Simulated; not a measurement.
# How the conductance of Fe/GaP/Pt changes with thickness, part 5 of 6

How fast does the current through Fe/GaP/Pt fall with each added layer? The lower electrode is Fe bcc(001) sqrt2 x sqrt2, the upper one Pt fcc(001) sqrt2 x sqrt2; the barrier is GaP zinc blende(001) (Ga and Ga faces). In the first transport cell, after relaxation, the nearest pair of electrode and barrier is Fe–Ga at 2.50 Å, at a slant, at the lower face and Pt–Ga at 2.49 Å, at a slant, at the upper one. All share a net of side 4.002 Å, which strains the lower electrode by +0.0 %, the upper one by +0.8 % and the barrier by +2.7 %, against typed lattice constants near PBE's. The first steps treat the bulk electrodes alone.

PBE DFT, plane waves, PAW files (the session's first sound run).

So far, conductance of the junction (G₀): step 6 (conductance, atomic planes in the barrier 5, gap between …) 0.169. Also conductance of the lead as this run defines it (G₀): step 6 2.91.

## Step 7: Conductance on a fine mesh, 55 atoms

Level of this step: PBE DFT, plane waves, PAW files; ballistic transmission by layer matching between semi-infinite leads.

System of this step: Fe/GaP/Pt. The cell holds 55 atoms: 26 Fe, 4 Ga, 3 P and 22 Pt. Cell: a = 4.002 Å, b = 4.002 Å, c = 62.972 Å, α = 90.0°, β = 90.0°, γ = 90.0°. Regions: left electrode, 26 atoms (26 Fe); barrier, 7 atoms (4 Ga and 3 P); right electrode, 22 atoms (22 Pt). Vacuum lies along c.

Barrier layers are added or taken out in the middle, and the relaxed faces stay.

File input.yaml:

```yaml
crystal:
  lattice:
    - [4.002, 0.0, 0.0]
    - [0.0, 4.002, 0.0]
    - [0.0, 0.0, 62.9720446575]
  atoms:
    - { symbol: Fe, position: [0.0072365, 0.99317917, 0.111160437], spin: 2.4 }
    - { symbol: Fe, position: [0.5072365, 0.49317917, 0.111160437], spin: 2.4 }
    - { symbol: Fe, position: [0.5072365, 0.99317917, 0.1336716832], spin: 2.4 }
    - { symbol: Fe, position: [0.0072365, 0.49317917, 0.1336716832], spin: 2.4 }
    - { symbol: Fe, position: [0.0072365, 0.99317917, 0.1561829294], spin: 2.4 }
    - { symbol: Fe, position: [0.5072365, 0.49317917, 0.1561829294], spin: 2.4 }
    - { symbol: Fe, position: [0.5072365, 0.99317917, 0.1786941757], spin: 2.4 }
    - { symbol: Fe, position: [0.0072365, 0.49317917, 0.1786941757], spin: 2.4 }
    - { symbol: Fe, position: [0.0072365, 0.99317917, 0.2012054219], spin: 2.4 }
    - { symbol: Fe, position: [0.5072365, 0.49317917, 0.2012054219], spin: 2.4 }
    - { symbol: Fe, position: [0.5072365, 0.99317917, 0.2237166681], spin: 2.4 }
    - { symbol: Fe, position: [0.0072365, 0.49317917, 0.2237166681], spin: 2.4 }
    - { symbol: Fe, position: [0.0072365, 0.99317917, 0.2462279144], spin: 2.4 }
    - { symbol: Fe, position: [0.5072365, 0.49317917, 0.2462279144], spin: 2.4 }
    - { symbol: Fe, position: [0.5072365, 0.99317917, 0.2687391606], spin: 2.4 }
    - { symbol: Fe, position: [0.0072365, 0.49317917, 0.2687391606], spin: 2.4 }
    - { symbol: Fe, position: [0.0072365, 0.99317917, 0.2912504068], spin: 2.4 }
    - { symbol: Fe, position: [0.5072365, 0.49317917, 0.2912504068], spin: 2.4 }
    - { symbol: Fe, position: [0.5072365, 0.99317917, 0.3137616531], spin: 2.4 }
    - { symbol: Fe, position: [0.0072365, 0.49317917, 0.3137616531], spin: 2.4 }
    - { symbol: Fe, position: [0.0072365, 0.99317917, 0.3362728993], spin: 2.4 }
    - { symbol: Fe, position: [0.5072365, 0.49317917, 0.3362728993], spin: 2.4 }
    - { symbol: Fe, position: [0.5072365, 0.99317917, 0.3587841456], spin: 2.4 }
    - { symbol: Fe, position: [0.0072365, 0.49317917, 0.3587841456], spin: 2.4 }
    - { symbol: Fe, position: [0.03056286, 0.0238743, 0.3818464784], spin: 2.4 }
    - { symbol: Fe, position: [0.46943714, 0.4761257, 0.3818464784], spin: 2.4 }
    - { symbol: Ga, position: [0.25, 0.75, 0.4147024023] }
    - { symbol: P, position: [0.75, 0.75, 0.436476077] }
    - { symbol: Ga, position: [0.75, 0.25, 0.4580777986] }
    - { symbol: P, position: [0.25, 0.25, 0.4793005473] }
    - { symbol: Ga, position: [0.25, 0.75, 0.5006836879] }
    - { symbol: P, position: [0.75, 0.75, 0.5221891686] }
    - { symbol: Ga, position: [0.75, 0.25, 0.5444153519] }
    - { symbol: Pt, position: [0.00823455, 0.99800351, 0.5765533441] }
    - { symbol: Pt, position: [0.49176545, 0.50199649, 0.5765533441] }
    - { symbol: Pt, position: [0.5, 0.0, 0.6079946124] }
    - { symbol: Pt, position: [0.0, 0.5, 0.6079946124] }
    - { symbol: Pt, position: [0.0, 0.0, 0.639199607] }
    - { symbol: Pt, position: [0.5, 0.5, 0.639199607] }
    - { symbol: Pt, position: [0.5, 0.0, 0.6704046015] }
    - { symbol: Pt, position: [0.0, 0.5, 0.6704046015] }
    - { symbol: Pt, position: [0.0, 0.0, 0.701609596] }
    - { symbol: Pt, position: [0.5, 0.5, 0.701609596] }
    - { symbol: Pt, position: [0.5, 0.0, 0.7328145905] }
    - { symbol: Pt, position: [0.0, 0.5, 0.7328145905] }
    - { symbol: Pt, position: [0.0, 0.0, 0.764019585] }
    - { symbol: Pt, position: [0.5, 0.5, 0.764019585] }
    - { symbol: Pt, position: [0.5, 0.0, 0.7952245795] }
    - { symbol: Pt, position: [0.0, 0.5, 0.7952245795] }
    - { symbol: Pt, position: [0.0, 0.0, 0.826429574] }
    - { symbol: Pt, position: [0.5, 0.5, 0.826429574] }
    - { symbol: Pt, position: [0.5, 0.0, 0.8576345685] }
    - { symbol: Pt, position: [0.0, 0.5, 0.8576345685] }
    - { symbol: Pt, position: [0.0, 0.0, 0.888839563] }
    - { symbol: Pt, position: [0.5, 0.5, 0.888839563] }
magnetization:
  spin_polarized: true
kpoints:
  mp_grid: { grid: [8, 8, 1] }
scf:
  occupations: { method: fermi_dirac, width: 0.1 }
  max_iter: 150
hamiltonian:
  xc: pbe
output:
  transmission:
    kmesh: [18, 18]
    e_range: [-0.26, 0.27]
    de: 0.0375
    leads: [[10, 12], [43, 45]]
```

Started as:

```bash
dft run input.yaml --threads 8 --pin off --max-ram 40960MiB --backend cuda --events-out ev --progress --plain --runs-dir out --max-vram 78GiB
```

Numbers of over 12 decimals in the logs are rounded to 6 here.

Log:

```text
[...]
Crystal: 55 atoms, lattice volume = 1008.561 Å³
Basis set: ecut = 420 eV, 19731 PW (Γ)
Bands: 565, of which v1, the nominal top of the filled ones, is band 440 counted from 1 (439 counted from 0)
Symmetry: 1 space group operations
[...]
k-points: 34 of 64 (time reversal used)
[...]
Starting moments: Σ|m| = 62.4 μB on 26 of 55 sites
[...]
SCF iter   1: F=—  HF=-409400.933472 eV  |F-HF|=—  |Δ(HF+E_count)|=         —  Δρ=6.50e-2 (↑6.05e-2 ↓6.50e-2)  dr2=2.80e4  dr2_m=2.37e0  M=55.951 μB ∫|m|=56.905 μB  β_m=0.30  ethr=3.10e-3  ⟨swp⟩=7.2  Hψ=155839  notcnv=0  defer=1008
[...]
SCF iter   6: F=—  HF=-409394.600285 eV  |F-HF|=—  |Δ(HF+E_count)|=   4.31e-1  Δρ=2.73e-3 (↑2.73e-3 ↓2.46e-3)  dr2=7.49e-1  dr2_m=5.31e-2  M=59.294 μB ∫|m|=62.365 μB  β_m=0.46  ethr=1.19e-4  ⟨swp⟩=2.2  Hψ=59540  notcnv=0  defer=4050
[...]
SCF iter  18: F=—  HF=-409394.665238 eV  |F-HF|=—  |Δ(HF+E_count)|=  4.66e-10  Δρ=1.16e-6 (↑1.16e-6 ↓8.76e-7)  dr2=4.00e-7  dr2_m=3.62e-9  M=59.388 μB ∫|m|=62.620 μB  β_m=0.62  ethr=1.08e-10  ⟨swp⟩=1.1  Hψ=38883  notcnv=0  defer=4048
[...]
SCF 1 converged in 20 iterations: F = -409394.665238 eV  dr2 = 9.30e-8
[...]
SCF converged after 20 iterations
[...]
--- Transmission ---
  basis      : 137 plane waves across, 53 finite elements along
  points     : 164, standing for a mesh of 18 x 18
  on the GPU : 164 up, 164 down of these points
[...]
filled         : 4.5 meV over the level at which it is neutral
    channels       : 4.129630e0 up, 1.734568e0 down
[...]
slowest decay  : 0.0389 /Å at (0.5000, 0.3333)
[...]
filled         : 8.7 meV over the level at which it is neutral
    channels       : 4.398148e0 up, 4.398148e0 down
[...]
slowest decay  : 0.0383 /Å at (0.3333, 0.5000)
  junction   : crystal 0 to crystal 1, 16.21 to 45.86 Å
    transmission   : 6.827018e-2 up, 5.543386e-2 down
[...]
resistance     : 3.2171e-2 Ω µm² beyond half of each lead's own
```

It took 8.6 min on 1 × NVIDIA GB200 with 8 threads of Arm Neoverse V2, shared host; peak memory 2.8 GiB; 58 min of CPU time.

This step gave:

```
free energy                                   : -409394.6652 eV
Fermi energy                                  : 13.08 eV
total moment                                  : 59.39 μB
transmission at the Fermi level, spin up      : 0.06827
transmission at the Fermi level, spin down    : 0.05543
potential step in the lower lead              : 5.9 meV
junction conductance                          : 3.05e13 S/m²
error estimates by source, in the log's order : 0.2, 4, 10.7, 6.2, 1.9 %
resistance-area product beyond the leads      : 0.03217 Ω um²
```

Each spin. Table of transmission, zone mean by energy, zero at the Fermi level:

| energy (eV) | transmission, up | transmission, down |
| --- | --- | --- |
| -0.260 | 0.0838 | 0.0675 |
| -0.223 | 0.0815 | 0.0617 |
| -0.185 | 0.0795 | 0.0988 |
| -0.147 | 0.0842 | 0.0830 |
| -0.110 | 0.0726 | 0.0626 |
| -0.072 | 0.0718 | 0.0758 |
| -0.035 | 0.0690 | 0.0712 |
| 0.003 | 0.0683 | 0.0554 |
| 0.040 | 0.0666 | 0.0450 |
| 0.077 | 0.0667 | 0.0391 |
| 0.115 | 0.0668 | 0.0352 |
| 0.152 | 0.0712 | 0.0338 |
| 0.190 | 0.0691 | 0.0329 |
| 0.228 | 0.0735 | 0.0314 |
| 0.265 | 0.0787 | 0.0302 |

Each spin. The open channels, zone mean by energy, zero at the Fermi level:

| energy (eV) | lower lead, up | upper lead, up | lower lead, down | upper lead, down |
| --- | --- | --- | --- | --- |
| -0.260 | 4.40 | 4.83 | 2.07 | 4.83 |
| -0.223 | 4.30 | 5.03 | 1.99 | 5.03 |
| -0.185 | 4.35 | 5.20 | 1.88 | 5.20 |
| -0.147 | 4.35 | 5.05 | 1.96 | 5.05 |
| -0.110 | 4.20 | 4.82 | 1.80 | 4.82 |
| -0.072 | 4.22 | 4.73 | 1.78 | 4.73 |
| -0.035 | 4.12 | 4.67 | 1.74 | 4.67 |
| 0.003 | 4.13 | 4.40 | 1.74 | 4.40 |
| 0.040 | 3.96 | 3.83 | 1.82 | 3.83 |
| 0.077 | 3.92 | 3.50 | 1.85 | 3.50 |
| 0.115 | 3.80 | 3.15 | 1.81 | 3.15 |
| 0.152 | 3.40 | 2.85 | 1.78 | 2.85 |
| 0.190 | 3.07 | 2.71 | 1.88 | 2.71 |
| 0.228 | 2.90 | 2.50 | 1.91 | 2.50 |
| 0.265 | 2.59 | 2.42 | 1.83 | 2.42 |

Transmission over k1 and k2. At 0.0025 eV from the Fermi level, spin up.

Ten even steps from '0' (0.000) to '9' (0.701):
```
010000014531000000
000000013431000000
000000012320000000
000000001110000000
000000000000000000
000000000000000000
000000003440000000
211110004730001112
322210017971001222
221110003740001111
000000004430000000
000000000000000000
000000000000000000
000000001110000000
000000002321000000
000000013431000000
000000013541000001
000000014541000000
```
Columns: k1 (b1) from -0.5 to 0.444; rows upwards: k2 (b2) from -0.5 to 0.444.

Transmission over k1 and k2. At 0.0025 eV from the Fermi level, spin dn.

Ten even steps from '0' (0.000) to '9' (0.453):
```
000000015873000000
000000015994000000
000000014883100000
000000013542100000
000000011121000000
000002160001000000
000008004110000000
000001033630000000
011000037773000011
000000003633010000
000000001140080000
000000010006120000
000000012111000000
000000124531000000
000000138841000000
000000049951000000
000000037851000000
000000000000000000
```
Columns: k1 (b1) from -0.5 to 0.444; rows upwards: k2 (b2) from -0.5 to 0.444.

G = 3.0e13 S/m² (1/G = 0.0328 Ω µm²), 0.37 times the step before of this kind. The largest error estimate is 11 %, from the mesh across the current. In the worse lead the potential repeats within 5.9 meV, which the program lets pass, though it still puts 6.2 % of error on the junction's conductance through them.

## Step 8: Conductance, atomic planes in the barrier 9, gap between the electrodes 14.94 Å

System of this step: Fe/GaP/Pt. The cell holds 57 atoms: 26 Fe, 5 Ga, 4 P and 22 Pt. Its edges and angles: a = 4.002 Å, b = 4.002 Å, c = 65.655 Å, α = 90.0°, β = 90.0°, γ = 90.0°. Regions: left electrode, 26 atoms (26 Fe); barrier, 9 atoms (5 Ga and 4 P); right electrode, 22 atoms (22 Pt). Vacuum lies along c.

Barrier layers are added or taken out in the middle, and the relaxed faces stay.

File input.yaml:

```yaml
crystal:
  lattice:
    - [4.002, 0.0, 0.0]
    - [0.0, 4.002, 0.0]
    - [0.0, 0.0, 65.655024617]
  atoms:
    - { symbol: Fe, position: [0.0072365, 0.99317917, 0.1066178871], spin: 2.4 }
    - { symbol: Fe, position: [0.5072365, 0.49317917, 0.1066178871], spin: 2.4 }
    - { symbol: Fe, position: [0.5072365, 0.99317917, 0.1282092156], spin: 2.4 }
    - { symbol: Fe, position: [0.0072365, 0.49317917, 0.1282092156], spin: 2.4 }
    - { symbol: Fe, position: [0.0072365, 0.99317917, 0.149800544], spin: 2.4 }
    - { symbol: Fe, position: [0.5072365, 0.49317917, 0.149800544], spin: 2.4 }
    - { symbol: Fe, position: [0.5072365, 0.99317917, 0.1713918725], spin: 2.4 }
    - { symbol: Fe, position: [0.0072365, 0.49317917, 0.1713918725], spin: 2.4 }
    - { symbol: Fe, position: [0.0072365, 0.99317917, 0.192983201], spin: 2.4 }
    - { symbol: Fe, position: [0.5072365, 0.49317917, 0.192983201], spin: 2.4 }
    - { symbol: Fe, position: [0.5072365, 0.99317917, 0.2145745295], spin: 2.4 }
    - { symbol: Fe, position: [0.0072365, 0.49317917, 0.2145745295], spin: 2.4 }
    - { symbol: Fe, position: [0.0072365, 0.99317917, 0.236165858], spin: 2.4 }
    - { symbol: Fe, position: [0.5072365, 0.49317917, 0.236165858], spin: 2.4 }
    - { symbol: Fe, position: [0.5072365, 0.99317917, 0.2577571865], spin: 2.4 }
    - { symbol: Fe, position: [0.0072365, 0.49317917, 0.2577571865], spin: 2.4 }
    - { symbol: Fe, position: [0.0072365, 0.99317917, 0.279348515], spin: 2.4 }
    - { symbol: Fe, position: [0.5072365, 0.49317917, 0.279348515], spin: 2.4 }
    - { symbol: Fe, position: [0.5072365, 0.99317917, 0.3009398434], spin: 2.4 }
    - { symbol: Fe, position: [0.0072365, 0.49317917, 0.3009398434], spin: 2.4 }
    - { symbol: Fe, position: [0.0072365, 0.99317917, 0.3225311719], spin: 2.4 }
    - { symbol: Fe, position: [0.5072365, 0.49317917, 0.3225311719], spin: 2.4 }
    - { symbol: Fe, position: [0.5072365, 0.99317917, 0.3441225004], spin: 2.4 }
    - { symbol: Fe, position: [0.0072365, 0.49317917, 0.3441225004], spin: 2.4 }
    - { symbol: Fe, position: [0.03056286, 0.0238743, 0.3662423954], spin: 2.4 }
    - { symbol: Fe, position: [0.46943714, 0.4761257, 0.3662423954], spin: 2.4 }
    - { symbol: Ga, position: [0.25, 0.75, 0.3977556683] }
    - { symbol: P, position: [0.75, 0.75, 0.4186395661] }
    - { symbol: Ga, position: [0.75, 0.25, 0.4393585374] }
    - { symbol: P, position: [0.25, 0.25, 0.4597140226] }
    - { symbol: Ga, position: [0.25, 0.75, 0.4802233452] }
    - { symbol: P, position: [0.75, 0.75, 0.5005788303] }
    - { symbol: Ga, position: [0.75, 0.25, 0.521088153] }
    - { symbol: P, position: [0.25, 0.25, 0.5417148164] }
    - { symbol: Ga, position: [0.25, 0.75, 0.5630327309] }
    - { symbol: Pt, position: [0.50823455, 0.49800351, 0.5938574103] }
    - { symbol: Pt, position: [0.99176545, 0.00199649, 0.5938574103] }
    - { symbol: Pt, position: [0.0, 0.5, 0.6240138372] }
    - { symbol: Pt, position: [0.5, 0.0, 0.6240138372] }
    - { symbol: Pt, position: [0.5, 0.5, 0.6539436457] }
    - { symbol: Pt, position: [0.0, 0.0, 0.6539436457] }
    - { symbol: Pt, position: [0.0, 0.5, 0.6838734541] }
    - { symbol: Pt, position: [0.5, 0.0, 0.6838734541] }
    - { symbol: Pt, position: [0.5, 0.5, 0.7138032625] }
    - { symbol: Pt, position: [0.0, 0.0, 0.7138032625] }
    - { symbol: Pt, position: [0.0, 0.5, 0.7437330709] }
    - { symbol: Pt, position: [0.5, 0.0, 0.7437330709] }
    - { symbol: Pt, position: [0.5, 0.5, 0.7736628793] }
    - { symbol: Pt, position: [0.0, 0.0, 0.7736628793] }
    - { symbol: Pt, position: [0.0, 0.5, 0.8035926877] }
    - { symbol: Pt, position: [0.5, 0.0, 0.8035926877] }
    - { symbol: Pt, position: [0.5, 0.5, 0.8335224961] }
    - { symbol: Pt, position: [0.0, 0.0, 0.8335224961] }
    - { symbol: Pt, position: [0.0, 0.5, 0.8634523045] }
    - { symbol: Pt, position: [0.5, 0.0, 0.8634523045] }
    - { symbol: Pt, position: [0.5, 0.5, 0.8933821129] }
    - { symbol: Pt, position: [0.0, 0.0, 0.8933821129] }
magnetization:
  spin_polarized: true
kpoints:
  mp_grid: { grid: [8, 8, 1] }
scf:
  occupations: { method: fermi_dirac, width: 0.1 }
  max_iter: 150
hamiltonian:
  xc: pbe
output:
  transmission:
    kmesh: [18, 18]
    e_range: [-0.26, 0.27]
    de: 0.0375
    leads: [[10, 12], [45, 47]]
```

Log:

```text
[...]
Crystal: 57 atoms, lattice volume = 1051.531 Å³
Basis set: ecut = 420 eV, 20539 PW (Γ)
Bands: 576, of which v1, the nominal top of the filled ones, is band 449 counted from 1 (448 counted from 0)
Symmetry: 1 space group operations
[...]
k-points: 34 of 64 (time reversal used)
[...]
Starting moments: Σ|m| = 62.4 μB on 26 of 57 sites
[...]
filled         : 4.5 meV over the level at which it is neutral
    channels       : 4.129630e0 up, 1.734568e0 down
[...]
slowest decay  : 0.0389 /Å at (0.5000, 0.3333)
[...]
filled         : 8.7 meV over the level at which it is neutral
    channels       : 4.398148e0 up, 4.398148e0 down
[...]
slowest decay  : 0.0383 /Å at (0.3333, 0.5000)
  junction   : crystal 0 to crystal 1, 16.21 to 48.55 Å
    transmission   : 2.769004e-2 up, 2.310042e-2 down
[...]
resistance     : 7.9915e-2 Ω µm² beyond half of each lead's own
[key lines of the parts left out:]
SCF converged after 21 iterations
```

Elapsed: 9.1 min, on 1 × NVIDIA GB200 with 8 threads; peak memory 3 GiB.

G = 1.2e13 S/m² (1/G = 0.0806 Ω µm²), 0.41 times the step before of this kind. The largest error estimate is 16 %, from the mesh across the current. In the worse lead the potential repeats within 5.9 meV, which the program lets pass, though it still puts 7.5 % of error on the junction's conductance through them.

(Continued in part 6 of 6.)

[Logs are printed without paths, hosts, clocks, repeated set-up lines and the standing remarks that a program may print on its own settings, such as how far it seeks lower states.]

[Hosts, paths, dates, database ids (printed as entryN), source tags and the programs' standing remarks are cut or masked in the printed files.]
